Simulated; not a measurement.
# A defect in a wire: Mo wire along [100], 4 atoms a period, Fe placed on top of one Mo

What does the defect do to the conductance?

Main program and level: unnamed code; DFT PBE, plane waves, PAW; relaxation of a wire's period, in the first sound run; inputs show where later runs differ.

Most raw output is cut from this account.

## Step 1: The starting structure

The cell holds 4 atoms: 4 Mo. Cell: a = 9.960 Å, b = 9.960 Å, c = 3.160 Å, α = 90.0°, β = 90.0°, γ = 90.0°. Vacuum lies along a and b. The structure's axis is c.

## Step 2: Relaxation of atoms and period

Band widths follow the bond lengths, so the wire is relaxed first. The atoms and the third cell vector are free; the box across stays fixed as vacuum. A Fermi-Dirac smearing is set since the result may be a metal. The pressure printed is a third of the stress's trace over the whole box, vacuum included; only the stress along the axis is relaxed.

File input.yaml:

```yaml
crystal:
  lattice:
    - [9.96, 0.0, 0.0]
    - [0.0, 9.96, 0.0]
    - [0.0, 0.0, 3.16]
  atoms:
    - { symbol: Mo, position: [0.341365462, 0.5, 0.0] }
    - { symbol: Mo, position: [0.658634538, 0.5, 0.0] }
    - { symbol: Mo, position: [0.5, 0.341365462, 0.5] }
    - { symbol: Mo, position: [0.5, 0.658634538, 0.5] }
kpoints:
  mp_grid: { grid: [1, 1, 26] }
scf:
  occupations: { method: fermi_dirac, width: 0.05 }
hamiltonian:
  xc: pbe
relax:
  cell: { fix: [a, b, alpha, beta, gamma] }
  max_steps: 60
```

Started as:

```sh
dft run input.yaml --threads 4 --pin off --max-ram 16384MiB --backend cpu --events-out ev --progress --plain --runs-dir out
```

The job ended after 20 s (4 threads of Arm Neoverse V1, shared host; peak memory 0.7 GiB; 75 s of CPU time).

The steps of the relaxation:

```csv
step,energy less that of the first step (eV),largest force component (eV/Å),pressure (GPa),volume (Å³)
1,0.0000,4.0753,-6.61,313.48
2,-1.7630,0.7673,0.27,309.30
3,-1.7413,0.3877,0.35,294.79
4,-1.8268,0.1822,-0.24,303.39
5,-1.8286,0.0148,0.03,303.23
6,-1.8287,0.0132,-0.01,303.57
7,-1.8287,0.0003,-0.02,303.49
8*,-1.8281,0.0001,-0.02,303.49
```

Relaxation steps marked * repeat the geometry before them on a plane-wave basis chosen anew for their cell, so energy and pressure can jump there. Relaxation step 3 was tried and not accepted.

The run keeps the 16 symmetry operations that it works with, so distortions that break them were not tested.

| cell as run | before | after | change |
| --- | --- | --- | --- |
| c (Å) | 3.160 | 3.059 | -3.2 % |

The atoms that moved most (Å, along periodic axes as changes of fractional coordinates times the final cell, across vacuum about the mean position):

```csv
atom,dx,dy,dz,length
Mo1,0.168,0.000,0.000,0.168
Mo2,-0.168,0.000,0.000,0.168
Mo3,0.000,0.168,0.000,0.168
Mo4,0.000,-0.168,0.000,0.168
```

The relaxed structure:

```xyz
4
Lattice="9.9600 0.0000 0.0000 0.0000 9.9600 0.0000 0.0000 0.0000 3.0593" Properties=species:S:1:pos:R:3
Mo    3.5677    4.9800    0.0000
Mo    6.3923    4.9800    0.0000
Mo    4.9800    3.5677    1.5297
Mo    4.9800    6.3923    1.5297
```

Numbers from this step:

```
energy at zero smearing    : -19815.4039 eV
cell length along the wire : 3.059 Å
```

The cell's length comes to 3.059 Å with spin left out.

## Step 3: The perfect wire

This step: DFT PBE, plane waves, PAW; channels and complex bands of a perfect wire.

At the relaxed period the Bloch states of the perfect wire are found at each energy: those that move forward count the open channels, and those that decay describe how a disturbance dies away inside the wire itself. An energy step of 0.035 eV is under the 0.039 eV that the program asks for its thermal average at 300 K.

File input.yaml:

```yaml
crystal:
  lattice:
    - [9.96, 0.0, 0.0]
    - [0.0, 9.96, 0.0]
    - [0.0, 0.0, 3.0593237114]
  atoms:
    - { symbol: Mo, position: [0.358203969, 0.5, 0.0] }
    - { symbol: Mo, position: [0.641796031, 0.5, 0.0] }
    - { symbol: Mo, position: [0.5, 0.358203969, 0.5] }
    - { symbol: Mo, position: [0.5, 0.641796031, 0.5] }
kpoints:
  mp_grid: { grid: [1, 1, 27] }
scf:
  occupations: { method: fermi_dirac, width: 0.05 }
hamiltonian:
  xc: pbe
output:
  transmission:
    e_range: [-1.26, 1.26]
    de: 0.035
    kmesh: [1, 1]
    reduced_basis: true
    leads: [[0, 0]]
basis:
  ecutwfc: "350 eV"
```

It took 70 s on 4 threads; peak memory 1.1 GiB; 4.1 min of CPU time.

Numbers from this step:

- energy at zero smearing: -19815.3924 eV
- channels at the energy nearest the Fermi level, one spin: 3
- conductance of the lead as this run defines it: 3.005 G₀
- band gap: 0 eV

Table of open channels of the lead, one spin by energy, zero at the Fermi level:

```
energy (eV)  open channels of the lead, one spin
      -1.26                                    4
      -1.19                                    2
      -1.12                                    2
      -1.05                                    2
      -0.98                                    2
      -0.91                                    2
      -0.84                                    2
      -0.77                                    2
      -0.70                                    6
      -0.63                                    6
      -0.59                                    6
      -0.53                                    6
      -0.46                                    6
      -0.39                                    7
      -0.32                                    7
      -0.24                                    3
      -0.17                                    3
      -0.10                                    3
      -0.04                                    3
       0.00                                    3
       0.04                                    3
       0.10                                    3
       0.17                                    5
       0.24                                    6
       0.32                                    6
       0.39                                    6
       0.46                                    6
       0.53                                    8
       0.59                                    8
       0.63                                    8
       0.70                                    6
       0.77                                    6
       0.84                                    8
       0.91                                    8
       0.98                                    6
       1.05                                    7
       1.12                                    7
       1.19                                    9
       1.26                                    9
```

The slowest values at each energy, most degenerate partners merged, listed up to 1.5 1/Å. Table of Im kz of the slowest decaying states by energy, zero at the Fermi level:

```
energy (eV)  decay 1 (Å⁻¹)  decay 2 (Å⁻¹)  decay 3 (Å⁻¹)  decay 4 (Å⁻¹)
     -1.190         0.0509          0.136          0.165          0.257
     -1.015         0.0475          0.134          0.215          0.236
     -0.805         0.0599         0.0720          0.199          0.249
     -0.595          0.129          0.138          0.259          0.348
     -0.385          0.157          0.255          0.346          0.346
     -0.210         0.0471          0.169          0.242          0.309
      0.000         0.0896          0.167          0.215          0.241
      0.210         0.0567         0.0943          0.130          0.170
      0.385          0.102          0.105          0.230          0.237
      0.595          0.151          0.188          0.238          0.275
      0.805         0.0627          0.171          0.181          0.297
      1.015         0.0590          0.141          0.144          0.202
      1.190          0.187          0.214          0.224          0.324
```

By hand: the program gives 2.3473 × 10^14 S/m² over the cell's cross-section of 99.20 Å² = 9.920 × 10^-19 m², so one cell conducts 2.329 × 10^-4 S. Divided by G0 = 2e²/h = 7.748 × 10^-5 S this is 3.01 G0, a resistance of 4.29 kΩ.

At the computed energy nearest the Fermi level there are 3 channels a spin, and the thermal average gives 3.01 G₀.

## Step 4: Relaxation of the scattering region

This step: DFT PBE, plane waves, PAW; relaxation of a junction in a wire, ends held.

System of this step: Mo wire along [100], 4 atoms a period, Fe placed on top of one Mo. The cell holds 37 atoms: 36 Mo and 1 Fe. Its edges and angles: a = 9.960 Å, b = 9.960 Å, c = 27.534 Å, α = 90.0°, β = 90.0°, γ = 90.0°. Regions: held atoms, 24 atoms (24 Mo); free atoms, 13 atoms (12 Mo and 1 Fe). Vacuum lies along a and b. The structure's axis is c.

13 atoms at the defect are free to relax, while 24 stay where the perfect wire has them, so that the ends still repeat as a lead. The cutoff is set under the files' recommended one to save time.

File input.yaml:

```yaml
crystal:
  lattice:
    - [9.96, 0.0, 0.0]
    - [0.0, 9.96, 0.0]
    - [0.0, 0.0, 27.5339134027]
  atoms:
    - { symbol: Mo, position: [0.358203969, 0.5, 0.0] }
    - { symbol: Mo, position: [0.641796031, 0.5, 0.0] }
    - { symbol: Mo, position: [0.5, 0.358203969, 0.055555556] }
    - { symbol: Mo, position: [0.5, 0.641796031, 0.055555556] }
    - { symbol: Mo, position: [0.358203969, 0.5, 0.111111111] }
    - { symbol: Mo, position: [0.641796031, 0.5, 0.111111111] }
    - { symbol: Mo, position: [0.5, 0.358203969, 0.166666667] }
    - { symbol: Mo, position: [0.5, 0.641796031, 0.166666667] }
[... 25 atom lines left out ...]
    - { symbol: Mo, position: [0.641796031, 0.5, 0.888888889] }
    - { symbol: Mo, position: [0.5, 0.358203969, 0.944444444] }
    - { symbol: Mo, position: [0.5, 0.641796031, 0.944444444] }
    - { symbol: Fe, position: [0.5, 0.928944625, 0.5], spin: 3.0 }
magnetization:
  spin_polarized: true
kpoints:
  mp_grid: { grid: [1, 1, 1] }
scf:
  occupations: { method: fermi_dirac, width: 0.1 }
hamiltonian:
  xc: pbe
relax:
  constraints:
    - { sites: [0, 1, 2, 3, 4, 5, 6, 7, 8, 9, 10, 11, 24, 25, 26, 27, 28, 29, 30, 31, 32, 33, 34, 35] }
  f_tol: 0.06
  max_steps: 35
basis:
  ecutwfc: "350 eV"
```

The job ended after 13 min (4 threads; peak memory 3.5 GiB).

Step by step:

```csv
step,energy less that of the first step (eV),largest force component (eV/Å)
1,0.0000,1.5580
2,-0.0731,0.9321
3,-0.3262,0.7994
4,-0.4720,0.2814
5,-0.5025,0.2495
6,-0.5627,0.2090
7,-0.6368,0.4004
8,-0.7390,0.5371
9,-0.8618,0.5716
10,-0.9779,0.4784
11,-1.0721,0.2754
12,-1.1317,0.3790
13,-1.1453,0.4701
14,-1.1508,0.3713
15,-1.1594,0.2659
16,-1.1731,0.0684
17,-1.1764,0.0501
```

The atoms that moved most (Å):

```
atom      dx      dy      dz  length
Fe37   0.000  -0.845   1.514   1.734
Mo20   0.000   0.082   0.087   0.120
Mo24   0.000   0.049  -0.100   0.111
Mo16   0.000   0.022   0.083   0.086
Mo23   0.000  -0.020   0.076   0.079
Mo17  -0.017   0.016  -0.041   0.047
Mo18   0.017   0.016  -0.041   0.047
Mo22   0.012  -0.033  -0.020   0.040
```

Numbers from this step:

* energy at zero smearing: -182816.8620 eV
* total moment: 1.589 μB
* absolute moment: 4.734 μB

Site moment by element, in μB:

| element | atoms | mean | spread (r.m.s.) | least | largest |
| --- | --- | --- | --- | --- | --- |
| Mo | 36 | -0.02 | 0.05 | -0.24 | 0.04 |
| Fe | 1 | 2.50 | 0.00 | 2.50 | 2.50 |

The atoms farthest from the mean of their element:

| atom | x, y, z (Å) | site moment (μB) |
| --- | --- | --- |
| Mo20 | 4.98, 6.47, 13.85 | -0.24 |
| Mo24 | 4.98, 6.44, 16.73 | -0.21 |
| Mo22 | 6.40, 4.95, 15.28 | 0.04 |
| Mo21 | 3.56, 4.95, 15.28 | 0.04 |
| Mo23 | 4.98, 3.55, 16.90 | 0.02 |
| Mo27 | 4.98, 3.57, 19.89 | 0.02 |
| Mo11 | 4.98, 3.57, 7.65 | 0.01 |
| Mo15 | 4.98, 3.59, 10.72 | 0.01 |

The largest force component on a free atom ends at 0.050 eV/Å, under the limit of 0.06. Fe ends nearest to Mo at 2.40 Å and Mo at 2.44 Å; its sphere holds +2.50 μB.

(Continued in part 2 of 2.)

[Logs are printed without paths, hosts, clocks, repeated set-up lines and the standing remarks that a program may print on its own settings, such as how far it seeks lower states.]

[Hosts, paths, dates, database ids (printed as entryN), source tags and the programs' standing remarks are cut or masked in the printed files.]
